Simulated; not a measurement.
**ScBr3 (model cell, started as ReO3 type): following an unstable mode**

Which phase does ScBr3 (model cell, started as ReO3 type) fall into along its unstable mode, and how much energy does it gain?

Calculated with an electronic-structure code; DFT PBE, scalar-relativistic, plane waves, PAW.

The structure was built from a prototype and need not be the compound's stable phase.

## Step 1: Starting point

The structure is cubic, space group Pm-3m (No. 221). Conventional cell: a = 5.303 Å, b = 5.303 Å, c = 5.303 Å, α = 90.00°, β = 90.00°, γ = 90.00°. Nearest to Sc lie 6 Br at 2.65 Å. Nearest to Br lie 2 Sc at 2.65 Å. Farther neighbours and most contacts between anions are not listed.

## Step 2: Response at finite wavevector

The cell comes from relaxations at this level that are not shown. Stability and thermal properties need the whole zone. Linear response on a 2×2×2 q mesh gives force constants as far as a supercell of that size would, and the tensors from the zone-centre run are typed in so that the long-range dipole term is interpolated apart.

Contents of input.yaml:

```yaml
crystal:
  lattice:
    - [5.3026677819, 0.0, 0.0]
    - [0.0, 5.3026677819, 0.0]
    - [0.0, 0.0, 5.3026677819]
  atoms:
    - { symbol: Sc, position: [0.0, 0.0, 0.0] }
    - { symbol: Br, position: [0.5, 0.0, 0.0] }
    - { symbol: Br, position: [0.0, 0.5, 0.0] }
    - { symbol: Br, position: [0.0, 0.0, 0.5] }
kpoints:
  mp_grid: { grid: [6, 6, 6] }
hamiltonian:
  xc: pbe
scf:
  occupations: { method: fixed }
output:
  eigenvalues: true
phonons:
  method: dfpt
  qmesh: [2, 2, 2]
  temperatures: { t_max: 1000, t_step: 50 }
  qpath:
    path:
      - [[0.0, 0.0, 0.0], [0.0, 0.5, 0.0], [0.5, 0.5, 0.0], [0.0, 0.0, 0.0], [0.5, 0.5, 0.5], [0.0, 0.5, 0.0]]
      - [[0.5, 0.5, 0.5], [0.5, 0.5, 0.0]]
    npoints: 10
  non_analytic_term:
    high_frequency_dielectric_tensor: [[4.3403, 0.0, 0.0], [0.0, 4.3403, 0.0], [0.0, 0.0, 4.3403]]
    born_effective_charges:
      - { species: Sc, tensor: [[5.1803, 0.0, 0.0], [0.0, 5.1803, 0.0], [0.0, 0.0, 5.1803]] }
      - { species: Br, tensor: [[-4.1901, 0.0, 0.0], [0.0, -0.4951, 0.0], [0.0, 0.0, -0.4951]] }
      - { species: Br, tensor: [[-0.4951, 0.0, 0.0], [0.0, -4.1901, 0.0], [0.0, 0.0, -0.4951]] }
      - { species: Br, tensor: [[-0.4951, 0.0, 0.0], [0.0, -0.4951, 0.0], [0.0, 0.0, -4.1901]] }
    source: "zone-centre run at this cell"
```

Run with:

```
$ dft run input.yaml --threads 4 --pin off --max-ram 7168MiB --backend cpu --events-out ev --progress --plain --runs-dir out
```

Numbers of over 12 decimals in the logs are rounded to 6 here.

Log:

```text
Engine: dft, aarch64-unknown-linux-gnu
Pseudopotentials: kind: paw
Pseudopotential: Sc, paw, valence charge 11, recommended cutoff 420 eV (normal), Sc.paw
Pseudopotential: Br, paw, valence charge 7, recommended cutoff 420 eV (normal), Br.paw
Functional definition: PBE
  parameter kappa = 0.804
  parameter beta = 0.066725
  exchange = pbe_x(kappa = kappa, mu = beta*pi^2/3)
  correlation = pbe_c(beta = beta)
Crystal: 4 atoms, lattice volume = 149.102 Å³
Basis set: ecut = 420 eV, 2945 PW (Γ), exchange–correlation on 72×72×72 points (8 copies of the dense FFT grid, shifted against one another)
Bands: 20, of which v1, the nominal top of the filled ones, is band 16 counted from 1 (15 counted from 0)
Symmetry: 48 space group operations
k-points: 20 of 216
Non-local potential: Sc, projectors of the file, l = 0: 3, l = 1: 2, l = 2: 3, l = 3: 1
Non-local potential: Br, projectors of the file, l = 0: 2, l = 1: 2, l = 2: 2
PAW form: soft (Blöchl's): semilocal exchange-correlation on the pseudo side does not see the compensation charge
PAW one-centre angular grid: Sc, 590 points (default); XC on 64 Gauss nodes
PAW one-centre angular grid: Br, 110 points (default); XC on 64 Gauss nodes
Initial density: superposition of atomic densities (neutral atoms: chi_scale 0, normalization atom), corrected by the library's trained network
Initial wavefunctions: pseudopotential atomic-orbital guess
Functional: x = pbe(κ = 0.804, μ = 0.219515), c = pbe(β = 0.066725)
SCF iter   1: F=—  HF=-10491.669148 eV  |F-HF|=—  |Δ(HF+E_count)|=         —  Δρ=1.44e-3  dr2=6.16e-3  ethr=1.77e-3  ⟨swp⟩=4.7  Hψ=1821  notcnv=0  defer=24
preconditioner: auto → Resta (q_TF=auto, 2.111 Å⁻¹)  ε∞=5.0  [insulator: Δε(μ)=1.838 eV  Ē_g=7.482 eV  n_scr=26 (ndim 8)  ℏωp=14.9 eV  f_vac=0.214  ε∞_Penn≈5.0  vacuum switching on, ρ_ref=4.1e-3 e/Å³]
SCF iter   2: F=—  HF=-10491.669257 eV  |F-HF|=—  |Δ(HF+E_count)|=   1.09e-4  Δρ=4.38e-4  dr2=2.21e-4  ethr=1.93e-5  ⟨swp⟩=3.0  Hψ=826  notcnv=0  defer=36
SCF iter   3: F=—  HF=-10491.669231 eV  |F-HF|=—  |Δ(HF+E_count)|=   2.56e-5  Δρ=2.04e-4  dr2=8.43e-5  ethr=6.92e-7  ⟨swp⟩=2.0  Hψ=762  notcnv=0  defer=35
SCF iter   4: F=—  HF=-10491.669213 eV  |F-HF|=—  |Δ(HF+E_count)|=   1.77e-5  Δρ=7.20e-5  dr2=1.02e-5  ethr=2.64e-7  ⟨swp⟩=2.6  Hψ=607  notcnv=0  defer=27
SCF iter   5: F=—  HF=-10491.669209 eV  |F-HF|=—  |Δ(HF+E_count)|=   4.24e-6  Δρ=1.17e-5  dr2=5.35e-7  ethr=3.19e-8  ⟨swp⟩=3.0  Hψ=781  notcnv=0  defer=1
SCF iter   6: F=—  HF=-10491.669212 eV  |F-HF|=—  |Δ(HF+E_count)|=   2.48e-6  Δρ=2.24e-6  dr2=1.52e-8  ethr=1.67e-9  ⟨swp⟩=2.2  Hψ=538  notcnv=0
SCF iter   7: F=—  HF=-10491.669212 eV  |F-HF|=—  |Δ(HF+E_count)|=   4.92e-9  Δρ=4.43e-7  dr2=5.95e-10  ethr=4.76e-11  ⟨swp⟩=2.0  Hψ=558  notcnv=0
SCF iter   8: F=—  HF=-10491.669212 eV  |F-HF|=—  |Δ(HF+E_count)|=  4.00e-11  Δρ=9.20e-8  dr2=1.68e-11  ethr=1.86e-12  ⟨swp⟩=2.5  Hψ=598  notcnv=0
SCF iter   9: F=-10491.669212 eV  HF=-10491.669212 eV  |F-HF|=7.28e-12  |Δ(HF+E_count)|=  1.46e-11  Δρ=2.26e-8  dr2=1.01e-12  ethr=1.00e-12  ⟨swp⟩=8.0  Hψ=2283  notcnv=0
SCF 1 converged in 9 iterations: F = -10491.669212 eV  dr2 = 1.01e-12
  greatest PAW one-centre occupation: 0.998 electrons in one spin orbital (limit 2), on the Sc atom at site 0 (counted from 0), in its partial waves of l = 0
NSCF: frozen V_eff on 20 k-points
NSCF: frozen V_eff on 64 k-points
DFPT response loops at q = (0, 0, 0) (fractional): preconditioner auto → none (the input reference at scf.mixing.eps_inf says where Resta's filter doesn't serve); β = 0.50; Broyden in place of MSR1
NSCF: frozen V_eff on 128 k-points
DFPT response loops at q = (0, 0, -0.5) (fractional): mixed as the last ones told, above
NSCF: frozen V_eff on 128 k-points
DFPT response loops at q = (0, -0.5, -0.5) (fractional): mixed as the last ones told, above
NSCF: frozen V_eff on 128 k-points
DFPT response loops at q = (-0.5, -0.5, -0.5) (fractional): mixed as the last ones told, above
SCF converged after 9 iterations
Free energy (F): -10491.669212 eV
Harris-Foulkes:  -10491.669212 eV  (|F-HF|=7.28e-12)
Internal energy: -10491.669212 eV  (E = F + TS)
E sigma→0 (E₀):  -10491.669212 eV
Fermi energy:    1.064710 eV
--- Per-component energies (eV) ---
  E_band       = -347.576049
  E_kinetic    = 660.556053
  E_local      = -2340.940840  (includes V_loc(G=0)·N_el)
  E_nonlocal   = 290.458799
  E_hartree    = 815.755300
  E_xc         = -898.353577
  E_vxc        = -440.363049  (∫ρ·V_xc dr)
  E_paw        = -7693.988015  (= ΣΔE_a)
  E_vpaw       = -148.797635  (= ΣTr[D̂ρ^β])
  E_aug_tail   = 0.000009  (compensation charges beyond the density's cutoff)
  E_ewald      = -1325.156940
  E_smearing   = -0.000000  (= −TS)
  E_closure    = 0.000000  (closes the sum)
  Σ components = -10491.669212   (vs F -10491.669212, Δ=0.00e0)
--- Band table (eV; the first three rows and the last of 20) ---
  k-point 0: bands = [... 12 lower, 0.2857, 0.5027, 0.5027, 0.5027, 2.9688, 2.9688, 2.9688, 3.6700]
  k-point 1: bands = [... 12 lower, 0.1586, 0.2466, 0.4438, 0.4438, 2.9733, 3.2333, 3.2333, 3.6706]
  k-point 2: bands = [... 12 lower, -0.2159, 0.1707, 0.4247, 0.4247, 2.9823, 3.6719, 3.7102, 3.7102]
  k-point 19: bands = [... 12 lower, -1.4233, 1.0647, 1.0647, 1.0647, 4.2879, 4.2879, 4.2879, 6.5159]
--- Phonons (Γ-DFPT): 3 representative perturbations + reference (Σ response iterations 9) ---
  ASR residual: 5.752e-5 → 0.000e0 eV/Å²; symmetrization residual: 6.879e-6 eV/Å²
  ASR residual per site (eV/Å²): 5.75e-5 4.06e-5 4.06e-5 4.06e-5
  Γ frequencies (cm⁻¹): 0.00 0.00 0.00 44.54 44.54 44.54 45.22 45.22 45.22 148.70 148.70 148.70
--- Phonons (arbitrary-q DFPT): 4 irreducible q on the 2×2×2 mesh ---
  q = [0.0000, 0.0000, 0.0000] (star 1, of the zone-centre solve; hermiticity 3.12e-6, symmetrization 5.19e-13): -0.00 -0.00 0.00 44.54 44.54 44.54 45.22 45.22 45.22 148.70 148.70 148.70
  q = [0.0000, 0.0000, -0.5000] (star 3, 7 solved perturbations in 400 linear systems a pass and spin channel, the states on 64 of 216 k-point pairs; hermiticity 1.13e-6, symmetrization 1.04e-7): 31.33 31.33 47.26 54.42 54.42 55.45 55.45 58.94 145.99 145.99 187.54 236.64
  q = [0.0000, -0.5000, -0.5000] (star 3, 7 solved perturbations in 400 linear systems a pass and spin channel, the states on 64 of 216 k-point pairs; hermiticity 6.34e-7, symmetrization 2.21e-7): -33.23 53.48 53.48 55.33 55.33 62.47 82.04 123.93 143.17 200.46 239.69 239.69
  q = [-0.5000, -0.5000, -0.5000] (star 1, 3 solved perturbations in 144 linear systems a pass and spin channel, the states on 64 of 216 k-point pairs; hermiticity 3.12e-7, symmetrization 8.38e-8): -33.19 -33.19 -33.19 81.85 81.85 81.85 119.22 119.22 211.17 244.76 244.76 244.76
  sum rule: each row above includes the acoustic sum rule's correction from the zone centre's row sums; it moved no ω² by more than (0.59 cm⁻¹)²
  mesh force constants: q→R imaginary residual 2.16e-40; ASR residual 5.752e-5 → 0.000e0 eV/Å²; symmetrization residual 8.882e-15 eV/Å²
  interpolated dispersion: 63 rows × 12 modes
  density of states and harmonic sums: on the 12×12×12 q-mesh, interpolated from the force constants of a 2×2×2 supercell (with the dipole–dipole term of supplied tensors)
  largest difference from the sums on the solved wave vectors: F 1.49e-1 eV, S 2.01e-4 and C_V 5.12e-5 eV/K
  zero-point energy: 0.076147 eV/cell   skipped modes (ω ≤ 0): 58, of them read as no rigid motion or as one in doubt: 55 (5.278e-1 modes/cell left out, lowest -33.23 cm⁻¹)   left out of the sums: 4.41e-2 of the cell's modes: C_V's classical limit lies that fraction below 3 k_B per atom; for a crystal, a wire or a layer, F and S can be off by more, and a phonons.interpolated_qmesh denser along its periods is the remedy for the sampling
```

Elapsed: 69 s, on 4 threads of Arm Neoverse V2, shared host; peak memory 0.82 GiB.

Numbers from this step:

```
gap on the k-mesh                                       : 1.904 eV
volume per atom                                         : 37.28 Å³
sum-rule residual before enforcement                    : 5.75e-5 eV/Å²
lowest frequency on the path                            : -33.23 cm⁻¹
point group                                             : m-3m
highest frequency on the path or at a solved wavevector : 280.1 cm⁻¹
highest optical mode at the zone centre (no LO-TO term) : 148.7 cm⁻¹
lowest optical zone-centre mode                         : 44.54 cm⁻¹
lowest mode on the q mesh (acoustic modes at Γ apart)   : -33.23 cm⁻¹
```

Frequencies (cm⁻¹) solved at each irreducible wavevector; negative means imaginary. Frequencies by wavevector, by row:

| q in reciprocal lattice units | star | mode 1 | mode 2 | mode 3 | mode 4 | mode 10 | mode 11 | mode 12 |
| --- | --- | --- | --- | --- | --- | --- | --- | --- |
| 0 0 0 | 1 | 0 | 0 | 0 | 44.5 | 148.7 | 148.7 | 148.7 |
| 0 0 -0.5 | 3 | 31.3 | 31.3 | 47.3 | 54.4 | 146 | 187.5 | 236.6 |
| 0 -0.5 -0.5 | 3 | -33.2 | 53.5 | 53.5 | 55.3 | 200.5 | 239.7 | 239.7 |
| -0.5 -0.5 -0.5 | 1 | -33.2 | -33.2 | -33.2 | 81.8 | 244.8 | 244.8 | 244.8 |

Interpolated from a 2×2×2 q mesh, with the LO-TO term (at Γ the limit along the path; where Γ stands inside the path, tables give the limit on arrival). Phonon branches along the path, in cm⁻¹:

| point | branch 1 | branch 2 | branch 3 | branch 4 | branch 9 | branch 10 | branch 11 | branch 12 |
| --- | --- | --- | --- | --- | --- | --- | --- | --- |
| Γ | 0 | 0 | 0 | 44 | 91 | 149 | 149 | 280 |
| halfway | 24 | 24 | 46 | 48 | 131 | 147 | 147 | 266 |
| X | 31 | 31 | 47 | 54 | 146 | 146 | 188 | 237 |
| halfway | 9 | 44 | 46 | 53 | 145 | 158 | 216 | 236 |
| M | -33 | 54 | 54 | 55 | 143 | 200 | 240 | 240 |
| halfway | 22 | 37 | 44 | 50 | 140 | 146 | 160 | 258 |
| Γ | 0 | 0 | 0 | 44 | 91 | 149 | 149 | 280 |
| halfway | 22 | 22 | 25 | 66 | 146 | 169 | 169 | 253 |
| R | -33 | -33 | -33 | 82 | 211 | 245 | 245 | 245 |
| halfway | -3 | 16 | 23 | 66 | 160 | 178 | 227 | 238 |
| X | 31 | 31 | 47 | 54 | 146 | 146 | 188 | 237 |
| jump to R | -33 | -33 | -33 | 82 | 211 | 245 | 245 | 245 |
| halfway | -33 | 11 | 11 | 75 | 173 | 217 | 242 | 242 |
| M | -33 | 54 | 54 | 55 | 143 | 200 | 240 | 240 |

Symmetry leaves 4 wavevectors to solve. The lowest mode among them, the acoustic zeros apart, lies at q = (0, -0.5, -0.5) and is imaginary, 33.2i cm⁻¹, so the energy falls along it.

## Step 3: The mode frozen in, largest atomic shift 0 Å

The mode followed lies at q = (-0.5, -0.5, -0.5) with frequency 33.2i cm⁻¹ and is 3-fold degenerate, the softest among the wavevectors solved. At small amplitude the distorted cell has space group no. 140 by a symmetry search on the positions. The undistorted cell that holds it gives the zero of energy on the same k mesh.

System of this step: ScBr3 (model cell, started as ReO3 type). It takes space group Pm-3m (No. 221, cubic). The conventional cell has a = 5.303 Å, b = 5.303 Å, c = 5.303 Å, α = 90.00°, β = 90.00°, γ = 90.00°. Nearest to Sc lie 6 Br at 2.65 Å. Nearest to Br lie 2 Sc at 2.65 Å. Farther neighbours and most contacts between anions are not listed.

Contents of input.yaml:

```yaml
crystal:
  lattice:
    - [5.3026677819, 5.3026677819, 0.0]
    - [5.3026677819, 0.0, 5.3026677819]
    - [5.3026677819, 0.0, -5.3026677819]
  atoms:
    - { symbol: Sc, position: [0.0, 0.5, 0.5] }
    - { symbol: Sc, position: [0.0, 0.0, 0.0] }
    - { symbol: Br, position: [0.0, 0.25, 0.25] }
    - { symbol: Br, position: [0.0, 0.75, 0.75] }
    - { symbol: Br, position: [0.5, 0.25, 0.25] }
    - { symbol: Br, position: [0.5, 0.75, 0.75] }
    - { symbol: Br, position: [0.0, 0.25, 0.75] }
    - { symbol: Br, position: [0.0, 0.75, 0.25] }
kpoints:
  mp_grid: { grid: [6, 6, 6] }
hamiltonian:
  xc: pbe
scf:
  occupations: { method: gaussian, width: 0.02 }
output:
  forces: true
  stress: true
  eigenvalues: true
```

Log:

```text
[...]
Crystal: 8 atoms, lattice volume = 298.204 Å³
Basis set: ecut = 420 eV, 5817 PW (Γ), exchange–correlation on 108×108×108 points (8 copies of the dense FFT grid, shifted against one another)
Bands: 40, of which v1, the nominal top of the filled ones, is band 32 counted from 1 (31 counted from 0)
Symmetry: 96 space group operations
[...]
k-points: 16 of 216
[...]
k-point 0: bands = [... 28 lower, 0.5027, 1.0648, 1.0648, 1.0648, 2.9691, 2.9691, 2.9691, 3.6703, ... 3 higher]
  k-point 1: bands = [... 28 lower, 0.4388, 0.9637, 0.9637, 1.0045, 3.0949, 3.1125, 3.1125, 3.8411, ... 3 higher]
  k-point 2: bands = [... 28 lower, 0.4600, 0.7303, 0.7303, 0.8469, 3.3614, 3.4250, 3.4250, 3.9657, ... 3 higher]
  k-point 15: bands = [... 28 lower, 0.2134, 0.2169, 0.4589, 0.8937, 3.2468, 3.7173, 3.8564, 3.9373, ... 3 higher]
[key lines of the parts left out:]
SCF converged after 6 iterations
Free energy (F): -20983.338613 eV
Fermi energy:    2.016924 eV
P = ⅓ Tr σ = 0.0027 GPa (0.027 kbar)
```

Run time: 2.4 s. Hardware: 4 threads; peak memory 0.74 GiB.

This step gave:

| Property | Result |
| --- | --- |
| pressure | 0.002657 GPa |
| energy from the undistorted cell | 0 meV/atom |

At this level the gap is 1.90 eV on the k-mesh of the self-consistent run, which can miss the band edges.

## Step 4: The mode frozen in, largest atomic shift 0.6 Å

The atoms are moved along the unstable eigenvector, the largest shift by 0.6 Å, with the cell fixed.

input.yaml, the sections that differ from step 3:

```yaml
crystal:
  lattice:
    - [5.3026677819, 5.3026677819, 0.0]
    - [5.3026677819, 0.0, 5.3026677819]
    - [5.3026677819, 0.0, -5.3026677819]
  atoms:
    - { symbol: Sc, position: [0.0, 0.5, 0.5] }
    - { symbol: Sc, position: [0.0, 0.0, 0.0] }
    - { symbol: Br, position: [0.0, 0.25, 0.25] }
    - { symbol: Br, position: [0.0, 0.75, 0.75] }
    - { symbol: Br, position: [0.5, 0.3065752961, 0.1934247039] }
    - { symbol: Br, position: [0.5, 0.6934247039, 0.8065752961] }
    - { symbol: Br, position: [0.1131505922, 0.1934247039, 0.6934247039] }
    - { symbol: Br, position: [-0.1131505922, 0.8065752961, 0.3065752961] }
# kpoints, hamiltonian, scf, output: as in step 3
```

Log:

```text
[...]
Crystal: 8 atoms, lattice volume = 298.204 Å³
Basis set: ecut = 420 eV, 5817 PW (Γ), exchange–correlation on 108×108×108 points (8 copies of the dense FFT grid, shifted against one another)
Bands: 40, of which v1, the nominal top of the filled ones, is band 32 counted from 1 (31 counted from 0)
Symmetry: 16 space group operations
[...]
k-points: 30 of 216
[...]
k-point 0: bands = [... 28 lower, 0.6223, 0.6223, 1.0031, 1.0031, 3.0070, 3.0070, 3.0719, 3.4556, ... 3 higher]
  k-point 1: bands = [... 28 lower, 0.5740, 0.5802, 0.9322, 0.9585, 3.1127, 3.1158, 3.1773, 3.5768, ... 3 higher]
  k-point 2: bands = [... 28 lower, 0.5107, 0.6162, 0.7523, 0.8086, 3.3491, 3.3710, 3.4065, 3.7605, ... 3 higher]
  k-point 29: bands = [... 28 lower, 0.2353, 0.5413, 0.6035, 0.6035, 3.0806, 3.4520, 3.6847, 3.6847, ... 3 higher]
[key lines of the parts left out:]
SCF converged after 7 iterations
Free energy (F): -20983.437327 eV
Fermi energy:    2.002436 eV
P = ⅓ Tr σ = -1.4002 GPa (-14.002 kbar)
```

It took 4.4 s on 4 threads; peak memory 0.81 GiB.

Numbers from this step:

```yaml
pressure: -1.400 GPa
gap_on_the_k_mesh: 1.959 eV
energy_from_the_undistorted_cell: -12.34 meV/atom
```

The energy, extrapolated to zero smearing, is -12.34 meV/atom against the undistorted cell.

The run ends at a pressure of -1.40 GPa, with forces up to 0.027 eV/Å.

## Step 5: Energy along the mode, all amplitudes (two of the runs are shown above)

An imaginary frequency means negative curvature, so the energy should fall and then rise again as anharmonic terms take over.

This step gave:

* depth at the lowest point sampled: 12.34 meV/atom
* largest atomic shift at that point: 0.6 Å

Energy from the parent against largest atomic shift:

| largest atomic shift (Å) | energy from the parent (meV/atom) |
| --- | --- |
| 0.000 | 0 |
| 0.040 | -0.129 |
| 0.080 | -0.512 |
| 0.140 | -1.53 |
| 0.220 | -3.61 |
| 0.320 | -6.91 |
| 0.450 | -11.0 |
| 0.600 | -12.3 |

Displacement at unit largest shift by atom:

| atom | x (Å) | y (Å) | z (Å) | size |
| --- | --- | --- | --- | --- |
| Sc1 | 0.00 | 0.00 | 0.00 | 0.00 |
| Sc2 | 0.00 | 0.00 | 0.00 | 0.00 |
| Br3 | 0.00 | 0.00 | 0.00 | 0.00 |
| Br4 | 0.00 | 0.00 | 0.00 | 0.00 |
| Br5 | 0.00 | 0.00 | 1.00 | 1.00 |
| Br6 | 0.00 | 0.00 | -1.00 | 1.00 |
| Br7 | 0.00 | 1.00 | 0.00 | 1.00 |
| Br8 | 0.00 | -1.00 | 0.00 | 1.00 |

The lowest of the steps tried is the last one, at 0.6 Å, 12.3 meV/atom below the parent; the bottom of the well need not coincide with a step.

(Continued in part 2 of 3.)

[Logs are printed without paths, hosts, clocks, repeated set-up lines and the standing remarks that a program may print on its own settings, such as how far it seeks lower states.]

[Hosts, paths, dates, database ids (printed as entryN), source tags and the programs' standing remarks are cut or masked in the printed files.]
